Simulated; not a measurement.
# Superlattices: InGaSbAs by DFT and G0W0, part 3 of 3

How does the period move the gap in InGaSbAs, and do the levels of theory agree on it?

PBEsol, HSE06 and G0W0, plane waves, PAW. Known limits of the many-body steps: not at the basis limit; mesh may overstate the screening; no spin-orbit coupling; coarse k mesh.

So far. Step 9 (InGaSbAs, (InAs)4(GaSb)4 along [001]: PBEsol): At this level the bands touch or overlap. Step 10 (InGaSbAs, (InAs)4(GaSb)4 along [001]: G0W0): The gap on the mesh goes from 0.33 eV to 0.55 eV, a correction of +0.22 eV. Between the two edge states, bare exchange in place of the xc potential would open the gap by 3.96 eV, and correlation takes back 3.74 eV.

The structure was built from a prototype and need not be the compound's stable phase.

In doubt: masses and optical values from hybrid runs of this build are listed as unsure, which bears on the screening that GW takes from such a start.

## Step 11: InGaSbAs, (InAs)4(GaSb)4 along [001]: HSE06

This step: DFT, HSE06, plane waves, PAW.

The input, input.yaml:

```yaml
crystal:
  lattice:
    - [4.3245788796, 0.0, 0.0]
    - [0.0, 4.3118433596, 0.0]
    - [0.0, 0.0, 24.352621673]
  atoms:
    - { symbol: In, position: [0.0, 0.0, 0.0336392016] }
    - { symbol: As, position: [0.5, 0.0, 0.0956125853] }
    - { symbol: In, position: [0.5, 0.5, 0.1582522148] }
    - { symbol: As, position: [0.0, 0.5, 0.2202188493] }
    - { symbol: In, position: [0.0, 0.0, 0.2826705372] }
    - { symbol: As, position: [0.5, 0.0, 0.3447048319] }
    - { symbol: In, position: [0.5, 0.5, 0.407031396] }
    - { symbol: As, position: [0.0, 0.5, 0.4696481166] }
    - { symbol: Ga, position: [0.0, 0.0, 0.5235286283] }
    - { symbol: Sb, position: [0.5, 0.0, 0.5860225894] }
    - { symbol: Ga, position: [0.5, 0.5, 0.6486473653] }
    - { symbol: Sb, position: [0.0, 0.5, 0.7112158846] }
    - { symbol: Ga, position: [0.0, 0.0, 0.7740524026] }
    - { symbol: Sb, position: [0.5, 0.0, 0.8365275488] }
    - { symbol: Ga, position: [0.5, 0.5, 0.8995416478] }
    - { symbol: Sb, position: [0.0, 0.5, 0.9614610997] }
kpoints:
  mp_grid: { grid: [4, 4, 2] }
hamiltonian:
  xc: hse06
  pseudopotentials: { kind: paw, paw: { folder: "./paw" } }
scf:
  occupations: { method: fermi_dirac, width: 0.03 }
  n_extra_bands: 9
output:
  eigenvalues: true
```

The run is started by

```bash
$ dft run input.yaml --threads 3 --pin off --max-ram 92160MiB --backend cuda --events-out ev --progress --plain --runs-dir out --devices 1 --max-vram 13GiB
```

Numbers of over 12 decimals in the logs are rounded to 6 here.

Output:

```text
[...]
GPUs: using 1 of 1 available (devices: 1).
[...]
GPU FFT provider: cuFFT
GPU libraries: cuBLAS 13.8.2, cuFFT 12.4.0, cuSOLVER 12.3.4
Crystal: 16 atoms, lattice volume = 454.101 Å³
Basis set: ecut = 420 eV, 8833 PW (Γ)
Bands: 121, of which v1, the nominal top of the filled ones, is band 112 counted from 1 (111 counted from 0)
Symmetry: 4 space group operations
[...]
k-points: 18 of 32
[...]
Fermi energy:    7.668255 eV
[...]
--- Band table (eV; the first three rows and the last of 18) ---
  k-point 0: bands = [... 108 lower, 6.7138, 7.2725, 7.3311, 7.5009, 7.8278, 8.9319, 8.9914, 9.1396, ... 5 higher]
  k-point 1: bands = [... 108 lower, 6.8942, 6.9020, 7.2658, 7.4638, 8.5894, 8.6389, 8.9349, 9.1148, ... 5 higher]
  k-point 2: bands = [... 108 lower, 6.6086, 6.6271, 6.6770, 7.0420, 8.8882, 8.9236, 9.5283, 9.7003, ... 5 higher]
  k-point 17: bands = [... 108 lower, 4.5859, 4.5927, 4.5960, 4.6417, 9.3301, 9.3843, 9.4201, 9.4843, ... 5 higher]
[key lines of the parts left out:]
Free energy (F): -82929.532257 eV
```

The job ended after 1.8 min (1 × NVIDIA H100 80GB HBM3 (shared by 6 runs) with 3 threads of AMD EPYC 7R13 (Zen 3), shared host; peak memory 3.1 GiB; 90 s of CPU time).

Numbers from this step:

| Quantity | Value |
| --- | --- |
| gap | 0.3269 eV |
| valence top at | k = Γ |
| conduction bottom at | k = Γ |
| least direct gap | 0.3269 eV |

The gap stands +0.33 eV against PBEsol, and the conduction bottom moves to Γ.

## Step 12: InGaSbAs, (InAs)6(GaSb)6 along [001]: PBEsol

This step: DFT, PBEsol, plane waves, PAW.

The input, input.yaml:

```yaml
crystal:
  lattice:
    - [4.3211145009, 0.0, 0.0]
    - [0.0, 4.3130604829, 0.0]
    - [0.0, 0.0, 36.5502171705]
  atoms:
    - { symbol: In, position: [0.0, 0.0, 0.0216549984] }
    - { symbol: As, position: [0.5, 0.0, 0.0629667081] }
    - { symbol: In, position: [0.5, 0.5, 0.1047892742] }
    - { symbol: As, position: [0.0, 0.5, 0.1461065928] }
    - { symbol: In, position: [0.0, 0.0, 0.1877967188] }
    - { symbol: As, position: [0.5, 0.0, 0.2291547076] }
    - { symbol: In, position: [0.5, 0.5, 0.2707733105] }
    - { symbol: As, position: [0.0, 0.5, 0.3121454616] }
    - { symbol: In, position: [0.0, 0.0, 0.3537016504] }
    - { symbol: As, position: [0.5, 0.0, 0.3951013558] }
    - { symbol: In, position: [0.5, 0.5, 0.4365776791] }
    - { symbol: As, position: [0.0, 0.5, 0.4783435735] }
    - { symbol: Ga, position: [0.0, 0.0, 0.5142233457] }
    - { symbol: Sb, position: [0.5, 0.0, 0.555916922] }
    - { symbol: Ga, position: [0.5, 0.5, 0.5976069588] }
    - { symbol: Sb, position: [0.0, 0.5, 0.6393868458] }
    - { symbol: Ga, position: [0.0, 0.0, 0.6811737879] }
    - { symbol: Sb, position: [0.5, 0.0, 0.7229059053] }
    - { symbol: Ga, position: [0.5, 0.5, 0.7647661684] }
    - { symbol: Sb, position: [0.0, 0.5, 0.8064970222] }
    - { symbol: Ga, position: [0.0, 0.0, 0.8484384158] }
    - { symbol: Sb, position: [0.5, 0.0, 0.8901207109] }
    - { symbol: Ga, position: [0.5, 0.5, 0.9321791478] }
    - { symbol: Sb, position: [0.0, 0.5, 0.9734618662] }
kpoints:
  mp_grid: { grid: [6, 6, 1] }
  band_path:
    path:
      - [[0.0, 0.0, 0.0], [0.5, 0.0, 0.0], [0.5, 0.5, 0.0], [0.0, 0.5, 0.0], [0.0, 0.0, 0.0], [0.0, 0.0, 0.5], [0.5, 0.0, 0.5], [0.5, 0.5, 0.5], [0.0, 0.5, 0.5], [0.0, 0.0, 0.5]]
      - [[0.5, 0.0, 0.0], [0.5, 0.0, 0.5]]
      - [[0.0, 0.5, 0.0], [0.0, 0.5, 0.5]]
      - [[0.5, 0.5, 0.0], [0.5, 0.5, 0.5]]
    npoints: 10
hamiltonian:
  xc: pbesol
  pseudopotentials: { kind: paw, paw: { folder: "./paw" } }
scf:
  occupations: { method: fermi_dirac, width: 0.02 }
  n_extra_bands: 12
output:
  eigenvalues: true
  write_density: true
  write_potential: true
  elf: true
  volumetric_format: npy
```

Output:

```text
[...]
GPUs: using 1 of 1 available (devices: 1).
[...]
GPU FFT provider: cuFFT
GPU libraries: cuBLAS 13.8.2, cuFFT 12.4.0, cuSOLVER 12.3.4
Crystal: 24 atoms, lattice volume = 681.195 Å³
Basis set: ecut = 420 eV, 13247 PW (Γ)
Bands: 180, of which v1, the nominal top of the filled ones, is band 168 counted from 1 (167 counted from 0)
Symmetry: 4 space group operations
[...]
k-points: 16 of 36
[...]
--- Band table (eV; the first three rows and the last of 16) ---
  k-point 0: bands = [... 164 lower, 7.2645, 7.2721, 7.4738, 7.5735, 7.6740, 8.4407, 8.5039, 8.5350, ... 8 higher]
  k-point 1: bands = [... 164 lower, 7.1494, 7.1592, 7.2004, 7.4598, 8.4185, 8.5034, 8.8327, 8.8675, ... 8 higher]
  k-point 2: bands = [... 164 lower, 6.6550, 6.8066, 6.9220, 7.0655, 8.2239, 8.2442, 8.7473, 8.7537, ... 8 higher]
  k-point 15: bands = [... 164 lower, 5.0739, 5.0781, 5.0809, 5.0836, 8.7036, 8.7308, 8.7983, 8.8188, ... 8 higher]
[key lines of the parts left out:]
SCF converged after 10 iterations
Free energy (F): -122942.886778 eV
Fermi energy:    7.639736 eV
```

It took 27 s on 1 × NVIDIA H100 80GB HBM3 (shared by 6 runs) with 3 threads; peak memory 1.8 GiB; 42 s of CPU time.

This step gave:

```yaml
gap: 0.001314 eV
valence_top_at: k = (0.000, 0.000, 0.250)
conduction_bottom_at: k = (0.000, 0.000, 0.200)
least_direct_gap: 0.02795 eV
```

At this level the bands touch or overlap.

Electronic bands along the path, in eV, zero at the top of the highest nominally filled band:

```
    point  band 165  band 166  band 167  band 168  band 169  band 170  band 171  band 172
        Γ     -0.41     -0.40     -0.20     -0.10      0.00      0.77      0.83      0.87
  halfway     -0.88     -0.71     -0.52     -0.21      0.63      0.86      1.01      1.02
        X     -1.19     -1.18     -1.15     -0.59      0.28      0.41      0.89      1.01
  halfway     -1.95     -1.91     -1.88     -1.88      1.55      1.62      1.64      1.64
        S     -2.60     -2.59     -2.59     -2.59      1.03      1.06      1.13      1.15
  halfway     -1.95     -1.94     -1.93     -1.91      1.58      1.63      1.64      1.66
        Y     -1.21     -1.19     -1.18     -1.17      0.39      0.40      0.99      0.99
  halfway     -0.86     -0.71     -0.60     -0.37      0.79      0.87      0.96      1.03
        Γ     -0.41     -0.40     -0.20     -0.10      0.00      0.77      0.83      0.87
  halfway     -0.41     -0.37     -0.10      0.00      0.03      0.61      0.82      0.87
        Z     -0.37     -0.35     -0.11      0.00      0.32      0.34      0.82      0.87
  halfway     -0.78     -0.75     -0.51     -0.21      0.56      0.85      0.98      1.25
        U     -1.19     -1.18     -1.15     -0.59      0.35      0.54      0.68      0.70
  halfway     -1.95     -1.92     -1.88     -1.87      1.53      1.62      1.62      1.65
        R     -2.65     -2.63     -2.61     -2.61      1.05      1.08      1.20      1.26
  halfway     -1.94     -1.94     -1.92     -1.91      1.56      1.63      1.65      1.65
        T     -1.21     -1.19     -1.18     -1.17      0.53      0.54      0.64      0.64
  halfway     -0.80     -0.74     -0.56     -0.37      0.66      0.82      1.12      1.24
        Z     -0.37     -0.35     -0.11      0.00      0.32      0.34      0.82      0.87
jump to X     -1.19     -1.18     -1.15     -0.59      0.28      0.41      0.89      1.01
  halfway     -1.19     -1.18     -1.15     -0.59      0.31      0.46      0.78      0.82
        U     -1.19     -1.18     -1.15     -0.59      0.35      0.54      0.68      0.70
jump to Y     -1.21     -1.19     -1.18     -1.17      0.39      0.40      0.99      0.99
  halfway     -1.21     -1.19     -1.18     -1.17      0.44      0.45      0.79      0.79
        T     -1.21     -1.19     -1.18     -1.17      0.53      0.54      0.64      0.64
jump to S     -2.60     -2.59     -2.59     -2.59      1.03      1.06      1.13      1.15
```

The cell holds 24 atoms: 6 In, 6 As, 6 Ga and 6 Sb. Cell: a = 4.321 Å, b = 4.313 Å, c = 36.550 Å, α = 90.0°, β = 90.0°, γ = 90.0°. It derives from InAs. Regions: InAs, 12 atoms (6 In and 6 As); GaSb, 12 atoms (6 Ga and 6 Sb). The structure's axis is c.

The structure was relaxed with PBEsol.

## Step 13: InGaSbAs, (InAs)6(GaSb)6 along [001]: G0W0

This step: G0W0 on HSE06, plane waves, PAW.

input.yaml: that of step 12 with these lines changed.

```diff
@@ -31,21 +31,13 @@
 kpoints:
-  mp_grid: { grid: [6, 6, 1] }
-  band_path:
-    path:
-      - [[0.0, 0.0, 0.0], [0.5, 0.0, 0.0], [0.5, 0.5, 0.0], [0.0, 0.5, 0.0], [0.0, 0.0, 0.0], [0.0, 0.0, 0.5], [0.5, 0.0, 0.5], [0.5, 0.5, 0.5], [0.0, 0.5, 0.5], [0.0, 0.0, 0.5]]
-      - [[0.5, 0.0, 0.0], [0.5, 0.0, 0.5]]
-      - [[0.0, 0.5, 0.0], [0.0, 0.5, 0.5]]
-      - [[0.5, 0.5, 0.0], [0.5, 0.5, 0.5]]
-    npoints: 10
+  mp_grid: { grid: [4, 4, 1] }
 hamiltonian:
-  xc: pbesol
+  xc: hse06
   pseudopotentials: { kind: paw, paw: { folder: "./paw" } }
 scf:
-  occupations: { method: fermi_dirac, width: 0.02 }
-  n_extra_bands: 12
-output:
-  eigenvalues: true
-  write_density: true
-  write_potential: true
-  elf: true
-  volumetric_format: npy
+  occupations: { method: fixed }
+gw:
+  n_empty_bands: 613
+  ecut_chi: 54
+  qp_bands: [v4, c4]
+  qp_kpoints: band_edges
+  screening: { model: contour_deformation }
```

Output:

```text
GPUs: using 1 of 1 available (devices: 1).
[...]
GPU FFT provider: cuFFT
GPU libraries: cuBLAS 13.8.2, cuFFT 12.4.0, cuSOLVER 12.3.4
Crystal: 24 atoms, lattice volume = 681.195 Å³
Basis set: ecut = 420 eV, 13247 PW (Γ)
Bands: 202, of which v1, the nominal top of the filled ones, is band 168 counted from 1 (167 counted from 0)
Symmetry: 4 space group operations
[...]
k-points: 9 of 16
[...]
0   171      8.9139    -7.4559    -3.2910   -10.8181  0.7636     8.9855     8.9852  root
     0   172      8.9614    -7.6320    -3.2554   -10.9684  0.7636     9.0428     9.0423  root
[...]
8   169      9.1383    -7.5527    -3.2389   -10.8614  0.7658     9.2084     9.2081  root
     8   170      9.1642    -7.5093    -3.2481   -10.8259  0.7659     9.2331     9.2328  root
     8   171      9.2118    -6.2730    -3.3279    -9.5506  0.7718     9.1616     9.1613  root
     8   172      9.2288    -6.2655    -3.3340    -9.5479  0.7715     9.1775     9.1771  root
[key lines of the parts left out:]
Free energy (F): -124394.347238 eV
Fermi energy:    7.521214 eV
```

Elapsed: 14 min, on 1 × NVIDIA H100 80GB HBM3 (shared by 6 runs) with 3 threads; peak memory 7.1 GiB.

Numbers from this step:

* bands summed: 781
* RPA ε∞ on this mesh (eigenvalues): 36.79, 47.99, 98.52
* plane waves in the screening matrix: 639
* G0W0 gap on the mesh: 0.5061 eV
* k of the valence top: 0, 0, 0
* k of the conduction bottom: 0, 0, 0
* starting gap on the mesh: 0.3077 eV
* least direct G0W0 gap on the computed points: 0.5061 eV

The gap on the mesh goes from 0.31 eV to 0.51 eV, a correction of +0.20 eV. Between the two edge states, bare exchange in place of the xc potential would open the gap by 4.08 eV, and correlation takes back 3.88 eV.

## Step 14: InGaSbAs, (InAs)6(GaSb)6 along [001]: HSE06

This step: DFT, HSE06, plane waves, PAW.

input.yaml: that of step 13 with these lines changed.

```diff
@@ -36,8 +36,9 @@
 scf:
-  occupations: { method: fixed }
-gw:
-  n_empty_bands: 613
-  ecut_chi: 54
-  qp_bands: [v4, c4]
-  qp_kpoints: band_edges
-  screening: { model: contour_deformation }
+  occupations: { method: fermi_dirac, width: 0.03 }
+  n_extra_bands: 12
+output:
+  eigenvalues: true
+  write_density: true
+  write_potential: true
+  elf: true
+  volumetric_format: npy
```

Output:

```text
[...]
GPUs: using 1 of 1 available (devices: 1).
[...]
GPU FFT provider: cuFFT
GPU libraries: cuBLAS 13.8.2, cuFFT 12.4.0, cuSOLVER 12.3.4
Crystal: 24 atoms, lattice volume = 681.195 Å³
Basis set: ecut = 420 eV, 13247 PW (Γ)
Bands: 180, of which v1, the nominal top of the filled ones, is band 168 counted from 1 (167 counted from 0)
Symmetry: 4 space group operations
[...]
k-points: 9 of 16
[...]
Fermi energy:    7.674911 eV
[...]
--- Band table (eV; the first three rows and the last of 9) ---
  k-point 0: bands = [... 164 lower, 7.0524, 7.2765, 7.3686, 7.5207, 7.8289, 8.8170, 8.9140, 8.9609, ... 8 higher]
  k-point 1: bands = [... 164 lower, 6.6241, 6.6654, 6.8374, 7.0780, 8.9675, 9.0222, 9.1266, 9.2199, ... 8 higher]
  k-point 2: bands = [... 164 lower, 6.1803, 6.1975, 6.2122, 6.2488, 8.5649, 8.5689, 9.1399, 9.1499, ... 8 higher]
  k-point 8: bands = [... 164 lower, 4.6538, 4.6650, 4.6685, 4.6876, 9.1379, 9.1639, 9.2117, 9.2288, ... 8 higher]
[key lines of the parts left out:]
Free energy (F): -124394.347282 eV
```

It took 2.2 min on 1 × NVIDIA H100 80GB HBM3 (shared by 6 runs) with 3 threads; peak memory 3.2 GiB; 2.1 min of CPU time.

Numbers from this step:

```yaml
gap: 0.3082 eV
valence_top_at: k = Γ
conduction_bottom_at: k = Γ
least_direct_gap: 0.3082 eV
```

The gap stands +0.31 eV against PBEsol, and the valence top moves to Γ, and the conduction bottom moves to Γ.

## Step 15: The series together

Gaps in eV; G0W0 is the gap on the mesh, lowered by the amount that the mesh misses the start's edges, a rough step that assumes the same correction there; * marks bindings not settled in the k mesh.

| member | atoms | space group | PBEsol | HSE06 | spin-orbit change | G0W0 | exciton binding | GW time |
| --- | --- | --- | --- | --- | --- | --- | --- | --- |
| InGaSbAs, (InAs)1(GaSb)1 along [001] | 4 | Pmm2 | 0.00 | 0.19 | - | - | - | - |
| InGaSbAs, (InAs)2(GaSb)2 along [001] | 8 | Pmm2 | 0.00 | 0.29 | - | - | - | - |
| InGaSbAs, (InAs)3(GaSb)3 along [001] | 12 | Pmm2 | 0.00 | 0.32 | - | 0.50 | - | 4.5 min |
| InGaSbAs, (InAs)4(GaSb)4 along [001] | 16 | Pmm2 | 0.00 | 0.33 | - | 0.55 | - | 14 min |
| InGaSbAs, (InAs)6(GaSb)6 along [001] | 24 | Pmm2 | 0.00 | 0.31 | - | 0.51 | - | 14 min |

## Step 16: Summary of results

| Item | Value |
| --- | --- |
| InGaSbAs, (InAs)1(GaSb)1 along [001] | PBEsol 0.00, HSE06 0.19 eV |
| InGaSbAs, (InAs)2(GaSb)2 along [001] | PBEsol 0.00, HSE06 0.29 eV |
| InGaSbAs, (InAs)3(GaSb)3 along [001] | PBEsol 0.00, HSE06 0.32, G0W0 0.50 eV |
| InGaSbAs, (InAs)4(GaSb)4 along [001] | PBEsol 0.00, HSE06 0.33, G0W0 0.55 eV |
| InGaSbAs, (InAs)6(GaSb)6 along [001] | PBEsol 0.00, HSE06 0.31, G0W0 0.51 eV |

G0W0 lies +0.18 to +0.22 eV from HSE06 over the members, a nearly fixed distance. The G0W0 correction on the mesh lies between +0.18 and +0.22 eV for the least gap; direct gaps can shift otherwise. No sound G0W0 result stands for (InAs)1(GaSb)1 along [001] and (InAs)2(GaSb)2 along [001]: the run was not made, did not end or was set aside. The structures are generated and relaxed with symmetry kept; the mixed members are model cells. Bands and cutoff are finite, so the gap is not at the basis limit. The miss can reach some tenths of an eV and take either sign; the mesh is an error of its own. For (InAs)3(GaSb)3 along [001]: the 4×4×2 mesh is coarse for this cell (its supercell is 17 Å along the shortest edge). The RPA ε∞ on it, from the HSE06 start, is 35.91, 44.58 and 110.71; such meshes misread the long-range screening, most where the gap is narrow. The RPA ε∞ on this mesh reaches over 25; with a narrow direct gap a coarse mesh can overstate it, and the correction is then too small. The many-body steps are scalar-relativistic: spin-orbit coupling is not in them. For (InAs)4(GaSb)4 along [001]: the 4×4×2 mesh is coarse for this cell (its supercell is 17 Å along the shortest edge). The RPA ε∞ on it, from the HSE06 start, is 29.83, 37.74 and 79.07; such meshes misread the long-range screening, most where the gap is narrow. For (InAs)6(GaSb)6 along [001]: the 4×4×1 mesh is coarse for this cell (its supercell is 17 Å along the shortest edge). The RPA ε∞ on it, from the HSE06 start, is 36.79, 47.99 and 98.52; such meshes misread the long-range screening, most where the gap is narrow.

[Paths, hosts, dates, memory and timing lines, banners, echoed tables and standing remarks are left out of the program output.]

[Logs are printed without paths, hosts, clocks, repeated set-up lines and the standing remarks that a program may print on its own settings, such as how far it seeks lower states.]

[Runs of the session that timed out or met a known fault of the program may be left out.]

[Cells called generated may have been cut or substituted from an entry of the Crystallography Open Database or the Materials Project.]

[Hosts, paths, dates, database ids (printed as entryN), source tags and the programs' standing remarks are cut or masked in the printed files.]
